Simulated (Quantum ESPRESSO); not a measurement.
# Complex bands of SiC (zinc blende type) under compression and tension, part 2 of 4

Wanted: energy, gap and decay constants of SiC (zinc blende type) over a range of lattice constants.

Quantum ESPRESSO 7.5; plane-wave DFT, PBE, GBRV ultrasoft pseudopotentials.

So far: Set-up; Self-consistent run, a = 4.117 Å.

## Step 3: Complex bands with pwcond.x, a = 4.117 Å

Level of this step: complex band structure by pwcond; plane-wave DFT, PBE, GBRV ultrasoft pseudopotentials (Quantum ESPRESSO).

ikind = 0 solves one period of the crystal for all kz, real and complex, at each energy and k across. ewind and epsproj trim the two-dimensional plane-wave basis; nz1 sets the subslabs.

The input, a0.cbs.in:

```
&inputcond
  outdir = './out'
  prefixl = 'a0.scf'
  band_file = 'a0.cbs'
  ikind = 0
  ewind = 4.0
  epsproj = 1e-05
  nz1 = 7
  energy0 = 4.5
  denergy = -0.1
/
3
  0.00000000 0.00000000 1.00000000
  0.50000000 0.00000000 1.00000000
  0.50000000 0.50000000 1.00000000
56
```

Command:

```sh
$ OMP_NUM_THREADS=1 mpirun -n 4 pwcond.x -in a0.cbs.in > a0.cbs.out
```

Output:

```text
[banner, memory and clock lines left out]
Program PWCOND v.7.5 starts

          URL

     ./out/a0.scf.save/

     IMPORTANT: XC functional enforced from input :
     Exchange-correlation= PBE
                           (   1   4   3   4   0   0   0)
     Any further DFT definition will be discarded
     Please, verify this is what you really want

     Reading collected, re-writing distributed wavefunctions

===== INPUT FILE containing the left lead =====

     GEOMETRY:

     lattice parameter (alat)  =       5.5013  a.u.
     the volume                =     235.4557 (a.u.)^3
     the cross section         =      30.2642 (a.u.)^2
     l of the unit cell        =       1.4142 (alat)
     number of atoms/cell      =            4
     number of atomic types    =            2

     crystal axes: (cart. coord. in units of alat)
               a(1) = (  1.0000  0.0000  0.0000 )
               a(2) = (  0.0000  1.0000  0.0000 )
               a(3) = (  0.0000  0.0000  1.4142 )

   Cartesian axes

     site n.     atom                  positions (alat units)
          1        Si     tau(  1)=(  0.0000  0.0000  1.4142  )
          2        C      tau(  2)=(  0.5000  0.0000  0.3536  )
          3        Si     tau(  3)=(  0.5000  0.5000  0.7071  )
          4        C      tau(  4)=(  0.0000  0.5000  1.0607  )

     nr1s                      =           24
     nr2s                      =           24
     nr3s                      =           32
     nr1sx                     =           24
     nr2sx                     =           24
     nr3sx                     =           32
     nr1                       =           25
     nr2                       =           25
     nr3                       =           36
     nr1x                      =           25
     nr2x                      =           25
     nr3x                      =           36

 _______________________________
  Radii of nonlocal spheres:

     type       ibeta     ang. mom.          radius (alat units)
       Si         1         0                    0.3133
       Si         2         0                    0.3133
       Si         3         1                    0.3133
       Si         4         1                    0.3133
       Si         5         2                    0.3133
       Si         6         2                    0.3133
       C          1         0                    0.2395
       C          2         0                    0.2395
       C          3         1                    0.2395
       C          4         1                    0.2395
----- General information -----

----- Complex band structure calculation -----

     nrx                       =           24
     nry                       =           24
     nz1                       =            7

     energy0               =         4.5E+00
     denergy               =        -1.0E-01
     nenergy               =         56
     ecut2d                =         4.0E+01
     ewind                 =         4.0E+00
     epsproj               =         1.0E-05

     number of k_|| points=    3
                       cryst. coord.
        k(    1) = (   0.0000000   0.0000000), wk =   0.3333333
        k(    2) = (   0.5000000   0.0000000), wk =   0.3333333
        k(    3) = (   0.5000000   0.5000000), wk =   0.3333333
----- Information about left lead -----

     nocros                   =           18
     noins                    =           34
     norb                     =           70
     norbf                    =           70
     nrz                      =           32

      iorb      type   ibeta   ang. mom.   m       position (alat)
        1        1       1        0        1   taunew(   1)=(  0.0000  0.0000  0.0000)
        2        1       2        0        1   taunew(   2)=(  0.0000  0.0000  0.0000)
        3        1       3        1        1   taunew(   3)=(  0.0000  0.0000  0.0000)
        4        1       3        1        2   taunew(   4)=(  0.0000  0.0000  0.0000)
        5        1       3        1        3   taunew(   5)=(  0.0000  0.0000  0.0000)
        6        1       4        1        1   taunew(   6)=(  0.0000  0.0000  0.0000)
        7        1       4        1        2   taunew(   7)=(  0.0000  0.0000  0.0000)
        8        1       4        1        3   taunew(   8)=(  0.0000  0.0000  0.0000)
        9        1       5        2        1   taunew(   9)=(  0.0000  0.0000  0.0000)
       10        1       5        2        2   taunew(  10)=(  0.0000  0.0000  0.0000)
       11        1       5        2        3   taunew(  11)=(  0.0000  0.0000  0.0000)
       12        1       5        2        4   taunew(  12)=(  0.0000  0.0000  0.0000)
       13        1       5        2        5   taunew(  13)=(  0.0000  0.0000  0.0000)
       14        1       6        2        1   taunew(  14)=(  0.0000  0.0000  0.0000)
       15        1       6        2        2   taunew(  15)=(  0.0000  0.0000  0.0000)
       16        1       6        2        3   taunew(  16)=(  0.0000  0.0000  0.0000)
       17        1       6        2        4   taunew(  17)=(  0.0000  0.0000  0.0000)
       18        1       6        2        5   taunew(  18)=(  0.0000  0.0000  0.0000)
       19        2       1        0        1   taunew(  19)=(  0.5000  0.0000  0.3536)
       20        2       2        0        1   taunew(  20)=(  0.5000  0.0000  0.3536)
       21        2       3        1        1   taunew(  21)=(  0.5000  0.0000  0.3536)
       22        2       3        1        2   taunew(  22)=(  0.5000  0.0000  0.3536)
       23        2       3        1        3   taunew(  23)=(  0.5000  0.0000  0.3536)
       24        2       4        1        1   taunew(  24)=(  0.5000  0.0000  0.3536)
       25        2       4        1        2   taunew(  25)=(  0.5000  0.0000  0.3536)
       26        2       4        1        3   taunew(  26)=(  0.5000  0.0000  0.3536)
       27        1       1        0        1   taunew(  27)=(  0.5000  0.5000  0.7071)
       28        1       2        0        1   taunew(  28)=(  0.5000  0.5000  0.7071)
       29        1       3        1        1   taunew(  29)=(  0.5000  0.5000  0.7071)
       30        1       3        1        2   taunew(  30)=(  0.5000  0.5000  0.7071)
       31        1       3        1        3   taunew(  31)=(  0.5000  0.5000  0.7071)
       32        1       4        1        1   taunew(  32)=(  0.5000  0.5000  0.7071)
       33        1       4        1        2   taunew(  33)=(  0.5000  0.5000  0.7071)
       34        1       4        1        3   taunew(  34)=(  0.5000  0.5000  0.7071)
       35        1       5        2        1   taunew(  35)=(  0.5000  0.5000  0.7071)
       36        1       5        2        2   taunew(  36)=(  0.5000  0.5000  0.7071)
       37        1       5        2        3   taunew(  37)=(  0.5000  0.5000  0.7071)
       38        1       5        2        4   taunew(  38)=(  0.5000  0.5000  0.7071)
       39        1       5        2        5   taunew(  39)=(  0.5000  0.5000  0.7071)
       40        1       6        2        1   taunew(  40)=(  0.5000  0.5000  0.7071)
       41        1       6        2        2   taunew(  41)=(  0.5000  0.5000  0.7071)
       42        1       6        2        3   taunew(  42)=(  0.5000  0.5000  0.7071)
       43        1       6        2        4   taunew(  43)=(  0.5000  0.5000  0.7071)
       44        1       6        2        5   taunew(  44)=(  0.5000  0.5000  0.7071)
       45        2       1        0        1   taunew(  45)=(  0.0000  0.5000  1.0607)
       46        2       2        0        1   taunew(  46)=(  0.0000  0.5000  1.0607)
       47        2       3        1        1   taunew(  47)=(  0.0000  0.5000  1.0607)
       48        2       3        1        2   taunew(  48)=(  0.0000  0.5000  1.0607)
       49        2       3        1        3   taunew(  49)=(  0.0000  0.5000  1.0607)
       50        2       4        1        1   taunew(  50)=(  0.0000  0.5000  1.0607)
       51        2       4        1        2   taunew(  51)=(  0.0000  0.5000  1.0607)
       52        2       4        1        3   taunew(  52)=(  0.0000  0.5000  1.0607)
       53        1       1        0        1   taunew(  53)=(  0.0000  0.0000  1.4142)
       54        1       2        0        1   taunew(  54)=(  0.0000  0.0000  1.4142)
       55        1       3        1        1   taunew(  55)=(  0.0000  0.0000  1.4142)
       56        1       3        1        2   taunew(  56)=(  0.0000  0.0000  1.4142)
       57        1       3        1        3   taunew(  57)=(  0.0000  0.0000  1.4142)
       58        1       4        1        1   taunew(  58)=(  0.0000  0.0000  1.4142)
       59        1       4        1        2   taunew(  59)=(  0.0000  0.0000  1.4142)
       60        1       4        1        3   taunew(  60)=(  0.0000  0.0000  1.4142)
       61        1       5        2        1   taunew(  61)=(  0.0000  0.0000  1.4142)
       62        1       5        2        2   taunew(  62)=(  0.0000  0.0000  1.4142)
       63        1       5        2        3   taunew(  63)=(  0.0000  0.0000  1.4142)
       64        1       5        2        4   taunew(  64)=(  0.0000  0.0000  1.4142)
       65        1       5        2        5   taunew(  65)=(  0.0000  0.0000  1.4142)
       66        1       6        2        1   taunew(  66)=(  0.0000  0.0000  1.4142)
       67        1       6        2        2   taunew(  67)=(  0.0000  0.0000  1.4142)
       68        1       6        2        3   taunew(  68)=(  0.0000  0.0000  1.4142)
       69        1       6        2        4   taunew(  69)=(  0.0000  0.0000  1.4142)
       70        1       6        2        5   taunew(  70)=(  0.0000  0.0000  1.4142)
    k slab    z(k)  z(k+1)     crossing(iorb=1,norb)
    1   0.0000 0.0442 0.0442   1111111111111111110000000000000000000000000000000000000000000000000000
    2   0.0442 0.0884 0.0442   1111111111111111110000000000000000000000000000000000000000000000000000
    3   0.0884 0.1326 0.0442   1111111111111111111111111100000000000000000000000000000000000000000000
    4   0.1326 0.1768 0.0442   1111111111111111111111111100000000000000000000000000000000000000000000
    5   0.1768 0.2210 0.0442   1111111111111111111111111100000000000000000000000000000000000000000000
    6   0.2210 0.2652 0.0442   1111111111111111111111111100000000000000000000000000000000000000000000
    7   0.2652 0.3094 0.0442   1111111111111111111111111100000000000000000000000000000000000000000000
    8   0.3094 0.3536 0.0442   1111111111111111111111111100000000000000000000000000000000000000000000
    9   0.3536 0.3977 0.0442   0000000000000000001111111111111111111111111100000000000000000000000000
   10   0.3977 0.4419 0.0442   0000000000000000001111111111111111111111111100000000000000000000000000
   11   0.4419 0.4861 0.0442   0000000000000000001111111111111111111111111100000000000000000000000000
   12   0.4861 0.5303 0.0442   0000000000000000001111111111111111111111111100000000000000000000000000
   13   0.5303 0.5745 0.0442   0000000000000000001111111111111111111111111100000000000000000000000000
   14   0.5745 0.6187 0.0442   0000000000000000001111111111111111111111111100000000000000000000000000
   15   0.6187 0.6629 0.0442   0000000000000000000000000011111111111111111100000000000000000000000000
   16   0.6629 0.7071 0.0442   0000000000000000000000000011111111111111111100000000000000000000000000
   17   0.7071 0.7513 0.0442   0000000000000000000000000011111111111111111100000000000000000000000000
   18   0.7513 0.7955 0.0442   0000000000000000000000000011111111111111111100000000000000000000000000
   19   0.7955 0.8397 0.0442   0000000000000000000000000011111111111111111111111111000000000000000000
   20   0.8397 0.8839 0.0442   0000000000000000000000000011111111111111111111111111000000000000000000
   21   0.8839 0.9281 0.0442   0000000000000000000000000011111111111111111111111111000000000000000000
   22   0.9281 0.9723 0.0442   0000000000000000000000000011111111111111111111111111000000000000000000
   23   0.9723 1.0165 0.0442   0000000000000000000000000011111111111111111111111111000000000000000000
   24   1.0165 1.0607 0.0442   0000000000000000000000000011111111111111111111111111000000000000000000
   25   1.0607 1.1049 0.0442   0000000000000000000000000000000000000000000011111111111111111111111111
   26   1.1049 1.1490 0.0442   0000000000000000000000000000000000000000000011111111111111111111111111
   27   1.1490 1.1932 0.0442   0000000000000000000000000000000000000000000011111111111111111111111111
   28   1.1932 1.2374 0.0442   0000000000000000000000000000000000000000000011111111111111111111111111
   29   1.2374 1.2816 0.0442   0000000000000000000000000000000000000000000011111111111111111111111111
   30   1.2816 1.3258 0.0442   0000000000000000000000000000000000000000000011111111111111111111111111
   31   1.3258 1.3700 0.0442   0000000000000000000000000000000000000000000000000000111111111111111111
   32   1.3700 1.4142 0.0442   0000000000000000000000000000000000000000000000000000111111111111111111
 ngper, shell number =           97          16
 ngper, n2d =           97          83
---  E-Ef =    4.5000000  k =    0.0000000   0.0000000
---  ie =          1  ik =          1
 Nchannels of the left tip =            1
 Right moving states:
   k1(2pi/a)   k2(2pi/a)   E-Ef (eV)
   0.4916263   0.0000000   4.5000000
 Left moving states:
   k1(2pi/a)   k2(2pi/a)   E-Ef (eV)
  -0.4916261   0.0000000   4.5000000

---  E-Ef =    4.4000000  k =    0.0000000   0.0000000
---  ie =          2  ik =          1
 Nchannels of the left tip =            1
 Right moving states:
   k1(2pi/a)   k2(2pi/a)   E-Ef (eV)
   0.4833226   0.0000000   4.4000000
 Left moving states:
   k1(2pi/a)   k2(2pi/a)   E-Ef (eV)
  -0.4833224   0.0000000   4.4000000
[... further energies and points left out ...]
---  E-Ef =   -0.9000000  k =    0.5000000   0.5000000
---  ie =         55  ik =          3
 Nchannels of the left tip =            0
 Right moving states:
   k1(2pi/a)   k2(2pi/a)   E-Ef (eV)
 Left moving states:
   k1(2pi/a)   k2(2pi/a)   E-Ef (eV)

---  E-Ef =   -1.0000000  k =    0.5000000   0.5000000
---  ie =         56  ik =          3
 Nchannels of the left tip =            0
 Right moving states:
   k1(2pi/a)   k2(2pi/a)   E-Ef (eV)
 Left moving states:
   k1(2pi/a)   k2(2pi/a)   E-Ef (eV)

Note: The following floating-point exceptions are signalling: IEEE_UNDERFLOW_FLAG IEEE_DENORMAL
Note: The following floating-point exceptions are signalling: IEEE_UNDERFLOW_FLAG IEEE_DENORMAL
Note: The following floating-point exceptions are signalling: IEEE_UNDERFLOW_FLAG IEEE_DENORMAL
Note: The following floating-point exceptions are signalling: IEEE_UNDERFLOW_FLAG IEEE_DENORMAL
```

It took 63 s on 4 MPI ranks of Intel Xeon at 2.70GHz, shared host; peak memory 0.24 GiB; 4.2 min of CPU time.

Numbers from this step:

```
peak of the smallest κ at the zone centre : 0.275 Å⁻¹
energy of the peak at the zone centre     : 0.7 eV
```

K across = (0, 0) in the cell's reciprocal vectors; values within 0.0025 1/Å of each other count once, columns are sorted by size at each energy, a dash where no further value was kept. Table of Im kz of the slowest decaying states by energy, zero at the highest filled level of the SCF mesh:

```csv
energy (eV),decay 1 (Å⁻¹),decay 2 (Å⁻¹),decay 3 (Å⁻¹)
-1.00,0.625,1.29,2.12
-0.70,0.577,1.26,2.10
-0.50,0.544,1.24,2.09
-0.20,0.491,1.20,2.07
0.00,0.021,0.025,0.453
0.30,0.187,0.211,0.39
0.60,0.257,0.29,0.317
0.80,0.258,0.291,0.328
1.10,0.126,0.333,0.373
1.40,0.366,0.407,1.00
1.60,0.385,0.426,0.977
1.90,0.408,0.449,0.934
2.10,0.421,0.462,0.903
2.40,0.437,0.478,0.856
2.70,0.45,0.491,0.805
2.90,0.457,0.497,0.769
3.20,0.465,0.504,0.712
3.50,0.47,0.508,0.649
3.70,0.472,0.51,0.604
4.00,0.473,0.51,0.528
4.20,0.47,0.473,0.509
4.50,0.368,0.47,0.505
```

K across = (1/2, 0) in the cell's reciprocal vectors; values within 0.0025 1/Å of each other count once, columns are sorted by size at each energy, a dash where no further value was kept. The Im kz of the slowest decaying states by energy, zero at the highest filled level of the SCF mesh:

```csv
energy (eV),decay 1 (Å⁻¹),decay 2 (Å⁻¹),decay 3 (Å⁻¹)
-1.00,0.083,0.317,0.322
-0.80,0.151,0.512,1.39
-0.60,0.194,0.606,1.36
-0.40,0.228,0.665,1.34
-0.20,0.256,0.706,1.32
-0.10,0.268,0.722,-
0.00,0.28,0.736,1.30
0.10,0.291,0.748,1.28
0.30,0.311,0.768,1.26
0.50,0.328,0.782,1.24
0.70,0.344,0.793,1.21
0.90,0.358,0.801,1.19
1.10,0.37,0.806,1.16
1.30,0.382,0.809,1.14
1.50,0.392,0.811,1.11
1.70,0.401,0.81,1.09
1.80,0.405,0.81,1.07
2.00,0.412,0.807,1.05
2.20,0.419,0.803,1.02
2.40,0.424,0.798,0.99
2.60,0.429,0.792,0.961
2.80,0.433,0.785,0.931
3.00,0.436,0.777,0.9
3.20,0.438,0.768,0.869
3.40,0.438,0.758,-
3.60,0.438,0.748,0.803
3.70,0.438,0.742,0.786
3.90,0.436,0.73,0.751
4.10,0.434,0.715,2.17
4.30,0.43,0.677,0.703
4.50,0.425,0.637,0.688
```

K across = (1/2, 1/2) in the cell's reciprocal vectors; values within 0.0025 1/Å of each other count once, columns are sorted by size at each energy, a dash where no further value was kept. Table of Im kz of the slowest decaying states by energy, zero at the highest filled level of the SCF mesh:

```csv
energy (eV),decay 1 (Å⁻¹),decay 2 (Å⁻¹),decay 3 (Å⁻¹)
-1.00,0.276,0.395,2.35
-0.90,0.273,0.398,2.34
-0.70,0.268,0.403,2.33
-0.60,0.264,0.405,2.33
-0.40,0.255,0.409,2.31
-0.30,0.25,0.41,2.31
-0.10,0.239,0.412,2.30
0.00,0.232,0.413,2.29
0.20,0.216,0.414,2.28
0.30,0.207,0.414,2.27
0.50,0.186,0.413,2.26
0.60,0.174,0.412,2.25
0.80,0.144,0.41,2.24
0.90,0.126,0.409,2.23
1.10,0.073,0.405,2.22
1.20,0.403,2.21,2.45
1.40,0.399,2.20,2.44
1.50,0.396,2.19,2.44
1.70,0.39,2.18,2.43
1.80,0.387,2.18,2.42
2.00,0.38,2.16,2.41
2.10,0.376,2.16,2.41
2.30,0.367,2.14,2.40
2.40,0.362,2.14,2.39
2.60,0.352,2.12,2.38
2.70,0.347,2.12,2.38
2.90,0.335,2.10,2.37
3.00,0.329,2.10,2.37
3.20,0.315,2.08,2.36
3.30,0.308,2.08,2.35
3.50,0.292,2.06,2.34
3.60,0.283,2.06,2.34
3.80,0.264,2.04,2.33
3.90,0.254,2.03,2.32
4.10,0.231,2.02,2.31
4.20,0.218,2.01,2.31
4.40,0.19,2.00,2.30
4.50,0.173,1.99,2.29
```

## Step 4: Ground state, a = 4.183 Å

The input, a1.scf.in:

```
&control
  prefix = 'a1.scf'
  outdir = './out'
  pseudo_dir = './pseudo'
  calculation = 'scf'
  tprnfor = .true.
/
&system
  ibrav = 0
  nat = 4
  ntyp = 2
  ecutwfc = 40
  ecutrho = 200
  occupations = 'fixed'
  nbnd = 12
/
&electrons
  conv_thr = 1e-09
  mixing_beta = 0.6
  electron_maxstep = 120
/
ATOMIC_SPECIES
  Si  28.0850  si_pbe_v1.uspp.F.UPF
  C   12.0110  c_pbe_v1.2.uspp.F.UPF
CELL_PARAMETERS angstrom
  2.95782766570333 0.00000000000000 0.00000000000000
  0.00000000000000 2.95782766570333 0.00000000000000
  0.00000000000000 0.00000000000000 4.18300000000000
ATOMIC_POSITIONS crystal
  Si  0.000000000000 0.000000000000 0.000000000000
  C   0.500000000000 0.000000000000 0.250000000000
  Si  0.500000000000 0.500000000000 0.500000000000
  C   0.000000000000 0.500000000000 0.750000000000
K_POINTS automatic
  8 8 6 0 0 0
```

Command:

```sh
$ OMP_NUM_THREADS=1 mpirun -n 4 pw.x -nk 4 -in a1.scf.in > a1.scf.out
```

Output:

```text
[banner, memory and clock lines left out]
Program PWSCF v.7.5 starts
[...]
Message from routine setup:
[...]
number of electrons       =        16.00
     number of Kohn-Sham states=           12
     kinetic-energy cutoff     =      40.0000  Ry
     charge density cutoff     =     200.0000  Ry
[...]
number of k points=    60
[...]
Dense  grid:    11835 G-vectors     FFT dimensions: (  25,  25,  36)
[...]
Starting wfcs are   16 randomized atomic wfcs
[...]
estimated scf accuracy    <       0.97828704 Ry
[...]
estimated scf accuracy    <       0.09355159 Ry
[...]
estimated scf accuracy    <       0.00474233 Ry
[...]
estimated scf accuracy    <       0.00156550 Ry
[...]
estimated scf accuracy    <       0.00005934 Ry
[...]
estimated scf accuracy    <       0.00000005 Ry
[...]
estimated scf accuracy    <       0.00000021 Ry
[...]
estimated scf accuracy    <       0.00000001 Ry
[...]
highest occupied, lowest unoccupied level (ev):    11.0687   12.3161
!    total energy              =     -42.19237879 Ry
     estimated scf accuracy    <          4.8E-10 Ry
[...]
one-electron contribution =      13.55608972 Ry
     hartree contribution      =       4.49388917 Ry
     xc contribution           =     -16.62855683 Ry
     ewald contribution        =     -43.61380086 Ry
     convergence has been achieved in   9 iterations
[...]
Total force =     0.000003     Total SCF correction =     0.000000
[...]
```

Elapsed: 7.6 s, on 4 MPI ranks; peak memory 0.27 GiB.

Read from the output:

```
free energy                          : -574.0566 eV
valence top, on the run's zero       : 11.07 eV
conduction bottom, on the run's zero : 12.32 eV
gap by band count                    : 1.247 eV
```

(Part 2 of 4 ends here.)

[Logs are printed without paths, hosts, clocks, repeated set-up lines and the standing remarks that a program may print on its own settings, such as how far it seeks lower states.]

[Hosts, paths, dates, database ids (printed as entryN), source tags and the programs' standing remarks are cut or masked in the printed files.]

[Maps of the electrostatic potential energy from the unnamed code leave out the sawtooth potential of an applied field or a dipole correction, so their vacuum need not be flat; planar profiles and work functions include it.]
